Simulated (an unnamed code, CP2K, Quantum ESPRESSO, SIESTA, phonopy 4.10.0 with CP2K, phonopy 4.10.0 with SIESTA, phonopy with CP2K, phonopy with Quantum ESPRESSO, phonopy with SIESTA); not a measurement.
# TaO2 (P-3m1): modes at Γ in several programs, part 2 of 3

Aim: the zone-centre modes of TaO2 (P-3m1) from the forces on displaced atoms, in more than one program.

Quantum ESPRESSO 7.5; DFT LDA, scalar-relativistic, plane waves, JTH PAW pseudopotentials (first level; the others are named where they enter).

So far, highest optical zone-centre mode (no LO-TO term) (cm⁻¹): step 5 (force constants by phonopy, Quantum ESPRESSO LDA (own cell)) 612.

## Step 8: From forces to phonons, SIESTA LDA DZP (own cell)

Level of this step: DFT LDA, numerical atomic orbitals (DZP), PseudoDojo norm-conserving pseudopotentials converted to PSML (phonopy 4.10.0 with SIESTA).

Input file phonons.py:

```python
import numpy as np
import phonopy

ph = phonopy.load('phonopy_disp.yaml', produce_fc=False, is_nac=False)
f = np.load('forces.npy')
ph.forces = f - f.mean(axis=1, keepdims=True)
ph.produce_force_constants()
ph.symmetrize_force_constants()
ph.run_qpoints([[0, 0, 0]])
print('THz', np.round(ph.qpoints.frequencies[0], 3))
ph.set_irreps([0, 0, 0], degeneracy_tolerance=0.05)
ph.show_irreps()
```

Launch:

```sh
> python phonons.py
```

The program printed:

```text
THz [-0.     0.     0.    10.229 10.229 11.287 11.287 18.218 19.284]

-------------------------------
  Irreducible representations
-------------------------------
q-point: [0. 0. 0.]
Point group: -3m
Point group at q-point: -3m

Original rotation matrices:

     1         2         3         4         5         6
 --------  --------  --------  --------  --------  --------
  1  0  0  -1  0  0   0 -1  0   0  1  0  -1  1  0   1 -1  0
  0  1  0   0 -1  0   1 -1  0  -1  1  0  -1  0  0   1  0  0
  0  0  1   0  0 -1   0  0  1   0  0 -1   0  0  1   0  0 -1

     7         8         9        10        11        12
 --------  --------  --------  --------  --------  --------
  0  1  0   0 -1  0   1 -1  0  -1  1  0  -1  0  0   1  0  0
  1  0  0  -1  0  0   0 -1  0   0  1  0  -1  1  0   1 -1  0
  0  0 -1   0  0  1   0  0 -1   0  0  1   0  0 -1   0  0  1

Transformation matrix:

 1.000 -0.000  0.000
 0.000  1.000  0.000
 0.000  0.000  1.000

Rotation matrices after transformation matrix:

     E         i        C3        S6        C3        S6
 --------  --------  --------  --------  --------  --------
  1  0  0  -1  0  0   0 -1  0   0  1  0  -1  1  0   1 -1  0
  0  1  0   0 -1  0   1 -1  0  -1  1  0  -1  0  0   1  0  0
  0  0  1   0  0 -1   0  0  1   0  0 -1   0  0  1   0  0 -1

    C2'       sgd       C2'       sgd       C2'       sgd
 --------  --------  --------  --------  --------  --------
  0  1  0   0 -1  0   1 -1  0  -1  1  0  -1  0  0   1  0  0
  1  0  0  -1  0  0   0 -1  0   0  1  0  -1  1  0   1 -1  0
  0  0 -1   0  0  1   0  0 -1   0  0  1   0  0 -1   0  0  1

Character table:

  1 (  -0.000): Not found. Try adjusting tolerance value in IRREPS.
    ( 3,   0.0) ( 3, 180.0) ( 0,   0.0) ( 0,   0.0) ( 0,   0.0) ( 0,   0.0)
    ( 1, 180.0) ( 1,   0.0) ( 1, 180.0) ( 1,   0.0) ( 1, 180.0) ( 1,   0.0)

  4 (  10.229): Eu
    ( 2,   0.0) ( 2, 180.0) ( 1, 180.0) ( 1,   0.0) ( 1, 180.0) ( 1,   0.0)
    ( 0,   0.0) ( 0,   0.0) ( 0,   0.0) ( 0,   0.0) ( 0,   0.0) ( 0,   0.0)

  6 (  11.287): Eg
    ( 2,   0.0) ( 2,   0.0) ( 1, 180.0) ( 1, 180.0) ( 1, 180.0) ( 1, 180.0)
    ( 0,   0.0) ( 0,   0.0) ( 0,   0.0) ( 0,   0.0) ( 0,   0.0) ( 0,   0.0)

  8 (  18.218): A1g
    ( 1,   0.0) ( 1,   0.0) ( 1,   0.0) ( 1,   0.0) ( 1,   0.0) ( 1,   0.0)
    ( 1,   0.0) ( 1,   0.0) ( 1,   0.0) ( 1,   0.0) ( 1,   0.0) ( 1,   0.0)

  9 (  19.284): A2u
    ( 1,   0.0) ( 1, 180.0) ( 1,   0.0) ( 1, 180.0) ( 1,   0.0) ( 1, 180.0)
    ( 1, 180.0) ( 1,   0.0) ( 1, 180.0) ( 1,   0.0) ( 1, 180.0) ( 1,   0.0)
```

Numbers from this step:

```yaml
highest_optical_zone_centre_mode_no_lo_to_term: 643.2 cm⁻¹
lowest_optical_zone_centre_mode: 341.2 cm⁻¹
```

No LO-TO term; unit eigenvectors of the mass-weighted matrix. Modes at Γ, with each element's share of the kinetic energy:

| mode | frequency (cm⁻¹) | Ta % | O % |
| --- | --- | --- | --- |
| 1 | 0.0 | 85 | 15 |
| 2 | 0.0 | 85 | 15 |
| 3 | 0.0 | 85 | 15 |
| 4 | 341.2 | 15 | 85 |
| 5 | 341.2 | 15 | 85 |
| 6 | 376.5 | 0 | 100 |
| 7 | 376.5 | 0 | 100 |
| 8 | 607.7 | 0 | 100 |
| 9 | 643.2 | 15 | 85 |

Displacements in mode 4 (341.2 cm⁻¹), the largest set to 1:
```
Ta1  0.04 -0.18  0.00
O2  -0.24  1.00  0.00
O3  -0.24  1.00  0.00
```

Displacements in mode 8 (607.7 cm⁻¹), the largest set to 1:
```
Ta1  0.00  0.00  0.00
O2   0.00  0.00  1.00
O3   0.00  0.00 -1.00
```

The highest optical mode goes from 612 cm⁻¹ in the first level to 643 cm⁻¹, in a cell 0.5 % smaller, which alone would push it that way.

## Step 9: Side by side: Quantum ESPRESSO LDA JTH PAW 50 (own cell) and SIESTA LDA DZP (own cell)

Modes are matched by rank at each shared wavevector, so modes of unlike symmetry can be paired where their order differs.

Worked out from the results:

| Item | Value |
| --- | --- |
| root-mean-square difference | 14.08 cm⁻¹ |
| largest difference | 31.43 cm⁻¹ |

Mode numbers are those of the first run; the acoustic modes at Γ are left out. Frequencies side by side, by row:

```
q (reciprocal lattice)  mode  Quantum ESPRESSO LDA JTH PAW 50 (own cell) (cm⁻¹)  SIESTA LDA DZP (own cell) (cm⁻¹)
                 0 0 0     4                                              338.2                             341.2
                 0 0 0     5                                              338.2                             341.2
                 0 0 0     6                                              375.9                             376.5
                 0 0 0     7                                              375.9                             376.5
                 0 0 0     8                                              594.1                             607.7
                 0 0 0     9                                              611.8                             643.2
```

The largest difference on the solved modes is 31.4 cm⁻¹, 5.1 % of the first level's highest frequency, between 612 and 643 cm⁻¹ as paired by rank.

## Step 10: Relaxing the cell, CP2K LDA DZVP-MOLOPT-SR-GTH

A level has its own equilibrium cell, which is sought here; levels that aren't relaxed below take the first one's cell. Gaussian orbitals (DZVP-MOLOPT-SR-GTH) carry the states and a plane-wave grid the density; both limit the forces.

This step: DFT LDA, Gaussian and plane waves, DZVP-MOLOPT-SR-GTH basis, GTH pseudopotentials (CP2K 2026.2).

Input file relax.py:

```python
import os
import numpy as np
from ase.io import read, write
from ase.units import Rydberg
from ase.calculators.cp2k import CP2K
from ase.constraints import FixSymmetry
from ase.optimize import BFGS
from ase.filters import FrechetCellFilter

INP = '''&FORCE_EVAL
 &DFT
  &XC
   &XC_FUNCTIONAL PADE
   &END
  &END
  &MGRID
   REL_CUTOFF 60
  &END
  &QS
   EPS_DEFAULT 1E-12
  &END
  &KPOINTS
   SCHEME MONKHORST-PACK 15 15 1
   GAMMA_CENTERED T
  &END
  &SCF
   EPS_SCF 2E-8
   SCF_GUESS ATOMIC
   ADDED_MOS 8
   &DIAGONALIZATION
   &END
   &MIXING
    METHOD BROYDEN_MIXING
    ALPHA 0.2
    NBUFFER 10
   &END
   &SMEAR
    METHOD FERMI_DIRAC
    ELECTRONIC_TEMPERATURE 1160
   &END
  &END
 &END
&END'''

def calculator(label):
    return CP2K(command='mpirun -n 2 cp2k.psmp -s', label=label, xc=None, basis_set='DZVP-MOLOPT-SR-GTH', basis_set_file='BASIS_MOLOPT',
                potential_file='GTH_POTENTIALS', pseudo_potential='GTH-PADE', cutoff=700 * Rydberg, max_scf=200,
                stress_tensor=True, print_level='MEDIUM', inp=INP)

atoms = read('POSCAR')
atoms.set_constraint(FixSymmetry(atoms, symprec=1e-3))
atoms.calc = calculator('relax')
opt = BFGS(FrechetCellFilter(atoms, mask=[1, 1, 0, 0, 0, 1]), trajectory='relax.traj')
if not opt.run(fmax=0.002, steps=80):
    raise RuntimeError('relaxation not converged')
print('cell', atoms.cell.cellpar().round(4), 'volume per atom', round(atoms.get_volume() / len(atoms), 4))
```

Input file POSCAR:

```
Ta O 
 1.0000000000000000
     2.9917818838443102    0.0000000000000000    0.0000000000000000
    -1.4958909169221553    2.5909591284249935    0.0000000000000000
     0.0000000000000000    0.0000000000000000   20.0000000000000000
 Ta  O  
   1   2
Direct
  0.0000000000000000  0.0000000000000000  0.5000000000000000
  0.3333333333333333  0.6666666666666666  0.5550267000000000
  0.6666666666666665  0.3333333333333333  0.4449733000000000
```

Launch:

```sh
> python relax.py
```

The program printed:

```text
[clock times left out]
Step          Energy          fmax
BFGS:    0    -2463.076890        1.028694
BFGS:    1    -2463.106289        0.728811
BFGS:    2    -2463.131840        0.378631
BFGS:    3    -2463.135926        0.344770
BFGS:    4    -2463.147838        0.047540
BFGS:    5    -2463.148062        0.008905
BFGS:    6    -2463.148068        0.000235
cell [  2.9173   2.9173  20.      90.      90.     120.    ] volume per atom 49.1347
```

The steps of the relaxation:

| step | energy less that of the first step (eV) | largest force (eV/Å) | volume (Å³) |
| --- | --- | --- | --- |
| 1 | 0.0000 | 0.4281 | 155.03 |
| 2 | -0.0294 | 0.1485 | 153.52 |
| 3 | -0.0550 | 0.3786 | 150.26 |
| 4 | -0.0590 | 0.3448 | 149.77 |
| 5 | -0.0709 | 0.0475 | 147.07 |
| 6 | -0.0712 | 0.0089 | 147.45 |
| 7 | -0.0712 | 0.0002 | 147.40 |

```csv
cell as run,before,after,change
a (Å),2.992,2.917,-2.5 %
b (Å),2.992,2.917,-2.5 %
```

The atoms that moved most (Å, along periodic axes as changes of fractional coordinates times the final cell, across vacuum about the mean position):

```csv
atom,dx,dy,dz,length
O2,0.000,0.000,0.020,0.020
O3,0.000,0.000,-0.020,0.020
```

Final coordinates:

```cif
data_structure
_symmetry_space_group_name_H-M 'P 1'
_symmetry_Int_Tables_number 1
_cell_length_a 2.9173
_cell_length_b 2.9173
_cell_length_c 20.0000
_cell_angle_alpha 90.000
_cell_angle_beta 90.000
_cell_angle_gamma 120.000
_cell_volume 147.40
loop_
_atom_site_label
_atom_site_type_symbol
_atom_site_fract_x
_atom_site_fract_y
_atom_site_fract_z
_atom_site_occupancy
Ta1 Ta 0.00000 0.00000 0.50000 1
O2 O 0.33333 0.66667 0.55602 1
O3 O 0.66667 0.33333 0.44398 1
```

Worked out from the results:

| Quantity | Value |
| --- | --- |
| area per atom | 2.457 Å² |

The free energy falls by 23.7 meV an atom, and the optimiser's largest gradient, the cell's included, ends at 2.3e-4 eV/Å.

## Step 11: Forces on displaced atoms, CP2K LDA DZVP-MOLOPT-SR-GTH (own cell)

In this tall cell the chosen directions point almost along c, so the in-plane shifts are only some thousandths of an Å and the in-plane and shear modes carry more noise.

Input file forces.py:

```python
import os
import numpy as np
from ase.io import read, write
from ase.units import Rydberg
from ase.calculators.cp2k import CP2K
from glob import glob

INP = '''&FORCE_EVAL
 &DFT
  &XC
   &XC_FUNCTIONAL PADE
   &END
  &END
  &MGRID
   REL_CUTOFF 60
  &END
  &QS
   EPS_DEFAULT 1E-12
  &END
  &KPOINTS
   SCHEME MONKHORST-PACK 15 15 1
   GAMMA_CENTERED T
  &END
  &SCF
   EPS_SCF 2E-8
   SCF_GUESS ATOMIC
   ADDED_MOS 8
   &DIAGONALIZATION
   &END
   &MIXING
    METHOD BROYDEN_MIXING
    ALPHA 0.2
    NBUFFER 10
   &END
   &SMEAR
    METHOD FERMI_DIRAC
    ELECTRONIC_TEMPERATURE 1160
   &END
  &END
 &END
&END'''

def calculator(label):
    return CP2K(command='mpirun -n 2 cp2k.psmp -s', label=label, xc=None, basis_set='DZVP-MOLOPT-SR-GTH', basis_set_file='BASIS_MOLOPT',
                potential_file='GTH_POTENTIALS', pseudo_potential='GTH-PADE', cutoff=700 * Rydberg, max_scf=200,
                stress_tensor=False, print_level='MEDIUM', inp=INP)

forces = []
for name in sorted(glob('POSCAR-*')):
    atoms = read(name, format='vasp')
    atoms.calc = calculator(name.replace('POSCAR', 'disp'))
    forces.append(atoms.get_forces())
    print(name, 'energy', round(atoms.get_potential_energy(), 6), 'eV  largest force', round(float(abs(forces[-1]).max()), 5), 'eV/A', flush=True)
    atoms.calc.close()
np.save('forces.npy', np.array(forces))
```

Input file POSCAR:

```
Ta O 
 1.0000000000000000
     2.9172557814454083    0.0000000000000000    0.0000000000000000
    -1.4586278907227046    2.5264176160687484    0.0000000000000000
     0.0000000000000000    0.0000000000000000   20.0000000000000000
 Ta  O  
   1   2
Direct
  0.0000000000000000  0.0000000000000000  0.5000000000000000
  0.3333333333333333  0.6666666666666666  0.5560197000000001
  0.6666666666666666  0.3333333333333333  0.4439803000000000
```

Input file displace.py:

```python
import phonopy
from phonopy.interface.calculator import read_crystal_structure, write_supercells_with_displacements

cell, info = read_crystal_structure('POSCAR', interface_mode='vasp')
ph = phonopy.Phonopy(cell, supercell_matrix=[1, 1, 1], primitive_matrix='P')
ph.generate_displacements(distance=0.03)
write_supercells_with_displacements('vasp', ph.supercell, ph.supercells_with_displacements)
ph.save('phonopy_disp.yaml')
print(len(ph.supercells_with_displacements), 'displaced supercells of', len(ph.supercell), 'atoms')
```

Launch:

```sh
> python displace.py
> python forces.py
```

The program printed:

```text
POSCAR-001 energy -2463.130397 eV  largest force 1.18171 eV/A
POSCAR-002 energy -2463.138269 eV  largest force 0.63591 eV/A
POSCAR-003 energy -2463.138471 eV  largest force 0.6323 eV/A
```

The largest force components lie between 0.63 and 1.2 eV/Å.

## Step 12: From forces to phonons, CP2K LDA DZVP-MOLOPT-SR-GTH (own cell)

phonons.py is that of step 8.

Launch:

```sh
> python phonons.py
```

The program printed:

```text
THz [-0.     0.     0.    10.771 10.771 12.133 12.133 18.648 18.919]

-------------------------------
  Irreducible representations
-------------------------------
q-point: [0. 0. 0.]
Point group: -3m
Point group at q-point: -3m

Original rotation matrices:

     1         2         3         4         5         6
 --------  --------  --------  --------  --------  --------
  1  0  0  -1  0  0   0 -1  0   0  1  0  -1  1  0   1 -1  0
  0  1  0   0 -1  0   1 -1  0  -1  1  0  -1  0  0   1  0  0
  0  0  1   0  0 -1   0  0  1   0  0 -1   0  0  1   0  0 -1

     7         8         9        10        11        12
 --------  --------  --------  --------  --------  --------
[...]
Transformation matrix:

 1.000 -0.000  0.000
 0.000  1.000  0.000
 0.000  0.000  1.000

Rotation matrices after transformation matrix:

     E         i        C3        S6        C3        S6
 --------  --------  --------  --------  --------  --------
[...]
C2'       sgd       C2'       sgd       C2'       sgd
 --------  --------  --------  --------  --------  --------
[...]
1  0  0  -1  0  0   0 -1  0   0  1  0  -1  1  0   1 -1  0
  0  0 -1   0  0  1   0  0 -1   0  0  1   0  0 -1   0  0  1

Character table:

  1 (  -0.000): Not found. Try adjusting tolerance value in IRREPS.
    ( 3,   0.0) ( 3, 180.0) ( 0,   0.0) ( 0,   0.0) ( 0,   0.0) ( 0,   0.0)
    ( 1, 180.0) ( 1,   0.0) ( 1, 180.0) ( 1,   0.0) ( 1, 180.0) ( 1,   0.0)

  4 (  10.771): Eu
    ( 2,   0.0) ( 2, 180.0) ( 1, 180.0) ( 1,   0.0) ( 1, 180.0) ( 1,   0.0)
[...]
6 (  12.133): Eg
[...]
8 (  18.648): A1g
[...]
9 (  18.919): A2u
    ( 1,   0.0) ( 1, 180.0) ( 1,   0.0) ( 1, 180.0) ( 1,   0.0) ( 1, 180.0)
    ( 1, 180.0) ( 1,   0.0) ( 1, 180.0) ( 1,   0.0) ( 1, 180.0) ( 1,   0.0)
```

Worked out from the results:

```
highest optical zone-centre mode (no LO-TO term) : 631.1 cm⁻¹
lowest optical zone-centre mode                  : 359.3 cm⁻¹
```

No LO-TO term; unit eigenvectors of the mass-weighted matrix. The modes at Γ (shares of kinetic energy by element, %):

```
mode  frequency (cm⁻¹)  Ta %  O %
   1               0.0    85   15
   2               0.0    85   15
   3               0.0    85   15
   4             359.3    15   85
   5             359.3    15   85
   6             404.7     0  100
   7             404.7     0  100
   8             622.0     0  100
   9             631.1    15   85
```

The highest optical mode goes from 612 cm⁻¹ in the first level to 631 cm⁻¹, in a cell 4.9 % smaller, which alone would push it that way.

## Step 13: The two compared: Quantum ESPRESSO LDA JTH PAW 50 (own cell) and CP2K LDA DZVP-MOLOPT-SR-GTH 700 (own cell)

Modes are paired by rank here, not by symmetry.

Numbers from this step:

```yaml
root_mean_square_difference: 24.83 cm⁻¹
largest_difference: 28.82 cm⁻¹
```

Mode numbers are those of the first run; the acoustic modes at Γ are left out. Frequencies side by side, by row:

```
q (reciprocal lattice)  mode  Quantum ESPRESSO LDA JTH PAW 50 (own cell) (cm⁻¹)  CP2K LDA DZVP-MOLOPT-SR-GTH 700 (own cell) (cm⁻¹)
                 0 0 0     4                                              338.2                                              359.3
                 0 0 0     5                                              338.2                                              359.3
                 0 0 0     6                                              375.9                                              404.7
                 0 0 0     7                                              375.9                                              404.7
                 0 0 0     8                                              594.1                                                622
                 0 0 0     9                                              611.8                                              631.1
```

The largest difference on the solved modes is 28.8 cm⁻¹, 4.7 % of the first level's highest frequency, between 376 and 405 cm⁻¹ as paired by rank.

## Step 14: Atoms to rest in the given cell, CP2K GFN1-xTB

The cell is kept, and the atoms are brought to rest at this level, so that the force constants belong to its own geometry. Extended tight binding keeps a minimal basis and fitted matrix elements, to save cost against DFT; its parameters were fitted to molecules.

This step: GFN1-xTB tight binding, periodic (CP2K 2026.2).

Input file relax.py:

```python
import os
import numpy as np
from ase.io import read, write
from ase.calculators.cp2k import CP2K
from ase.constraints import FixSymmetry
from ase.optimize import BFGS

INP = '''&FORCE_EVAL
 &DFT
  &QS
   METHOD xTB
   EPS_DEFAULT 1E-12
   &XTB
    GFN_TYPE 1
    DO_EWALD T
    CHECK_ATOMIC_CHARGES F
   &END
  &END
  &POISSON
   &EWALD
    EWALD_TYPE SPME
    ALPHA 1.0
    GMAX 75
   &END
  &END
  &KPOINTS
   SCHEME MONKHORST-PACK 15 15 1
   GAMMA_CENTERED T
  &END
  &SCF
   EPS_SCF 1E-6
   SCF_GUESS ATOMIC
   ADDED_MOS 8
   &DIAGONALIZATION
   &END
   &MIXING
    METHOD BROYDEN_MIXING
    ALPHA 0.2
    NBUFFER 10
   &END
   &SMEAR
    METHOD FERMI_DIRAC
    ELECTRONIC_TEMPERATURE 1160
   &END
  &END
 &END
&END'''

def calculator(label):
    return CP2K(command='mpirun -n 2 cp2k.psmp -s', label=label, xc=None, basis_set=None, basis_set_file=None, potential_file=None,
                pseudo_potential=None, cutoff=None, max_scf=200, poisson_solver=None, stress_tensor=False, print_level='MEDIUM', inp=INP)

atoms = read('POSCAR')
atoms.set_constraint(FixSymmetry(atoms, symprec=1e-3))
atoms.calc = calculator('relax')
opt = BFGS(atoms, trajectory='relax.traj')
if not opt.run(fmax=0.002, steps=80):
    raise RuntimeError('relaxation not converged')
print('cell', atoms.cell.cellpar().round(4), 'volume per atom', round(atoms.get_volume() / len(atoms), 4))
```

Input file POSCAR:

```
Ta O 
 1.0000000000000000
     2.9917818838443102    0.0000000000000000    0.0000000000000000
    -1.4958909169221553    2.5909591284249935    0.0000000000000000
     0.0000000000000000    0.0000000000000000   20.0000000000000000
 Ta  O  
   1   2
Direct
  0.0000000000000000  0.0000000000000000  0.5000000000000000
  0.3333333333333333  0.6666666666666666  0.5550267000000000
  0.6666666666666665  0.3333333333333333  0.4449733000000000
```

Launch:

```sh
> python relax.py
```

The program printed:

```text
[clock times left out]
Step          Energy          fmax
BFGS:    0     -317.146290        0.032069
BFGS:    1     -317.146329        0.023806
BFGS:    2     -317.146351        0.000005
cell [  2.9918   2.9918  20.      90.      90.     120.    ] volume per atom 51.6772
```

Hardly anything moved in the relaxation; the energy changed by under 0.2 meV an atom.

Worked out from the results:

| Quantity | Value |
| --- | --- |
| area per atom | 2.584 Å² |

The free energy falls by 0.0 meV an atom, and the optimiser's largest gradient ends at 5.0e-6 eV/Å.

## Step 15: Displaced cells, CP2K GFN1-xTB

In this tall cell the chosen directions point almost along c, so the in-plane shifts are only some thousandths of an Å and the in-plane and shear modes carry more noise.

Input file forces.py:

```python
import os
import numpy as np
from ase.io import read, write
from ase.calculators.cp2k import CP2K
from glob import glob

INP = '''&FORCE_EVAL
 &DFT
  &QS
   METHOD xTB
   EPS_DEFAULT 1E-12
   &XTB
    GFN_TYPE 1
    DO_EWALD T
    CHECK_ATOMIC_CHARGES F
   &END
  &END
  &POISSON
   &EWALD
    EWALD_TYPE SPME
    ALPHA 1.0
    GMAX 75
   &END
  &END
  &KPOINTS
   SCHEME MONKHORST-PACK 15 15 1
   GAMMA_CENTERED T
  &END
  &SCF
   EPS_SCF 1E-6
   SCF_GUESS ATOMIC
   ADDED_MOS 8
   &DIAGONALIZATION
   &END
   &MIXING
    METHOD BROYDEN_MIXING
    ALPHA 0.2
    NBUFFER 10
   &END
   &SMEAR
    METHOD FERMI_DIRAC
    ELECTRONIC_TEMPERATURE 1160
   &END
  &END
 &END
&END'''

def calculator(label):
    return CP2K(command='mpirun -n 2 cp2k.psmp -s', label=label, xc=None, basis_set=None, basis_set_file=None, potential_file=None,
                pseudo_potential=None, cutoff=None, max_scf=200, poisson_solver=None, stress_tensor=False, print_level='MEDIUM', inp=INP)

forces = []
for name in sorted(glob('POSCAR-*')):
    atoms = read(name, format='vasp')
    atoms.calc = calculator(name.replace('POSCAR', 'disp'))
    forces.append(atoms.get_forces())
    print(name, 'energy', round(atoms.get_potential_energy(), 6), 'eV  largest force', round(float(abs(forces[-1]).max()), 5), 'eV/A', flush=True)
    atoms.calc.close()
np.save('forces.npy', np.array(forces))
```

POSCAR, as its differences from that of step 14:

```diff
@@ -9,3 +9,3 @@
   0.0000000000000000  0.0000000000000000  0.5000000000000000
-  0.3333333333333333  0.6666666666666666  0.5550267000000000
-  0.6666666666666665  0.3333333333333333  0.4449733000000000
+  0.3333333333333333  0.6666666666666666  0.5549378000000001
+  0.6666666666666665  0.3333333333333333  0.4450622000000000
```

displace.py is that of step 11.

Launch:

```sh
> python displace.py
> python forces.py
```

The program printed:

```text
POSCAR-001 energy -317.13491 eV  largest force 0.76515 eV/A
POSCAR-002 energy -317.139582 eV  largest force 0.45241 eV/A
POSCAR-003 energy -317.139456 eV  largest force 0.46556 eV/A
```

The largest force components lie between 0.45 and 0.77 eV/Å.

(Part 2 of 3 ends here.)

[Host names and launcher messages were left out of these logs when they were recorded.]

[Logs are printed without paths, hosts, clocks, repeated set-up lines and the standing remarks that a program may print on its own settings, such as how far it seeks lower states.]

[Hosts, paths, dates, database ids (printed as entryN), source tags and the programs' standing remarks are cut or masked in the printed files.]
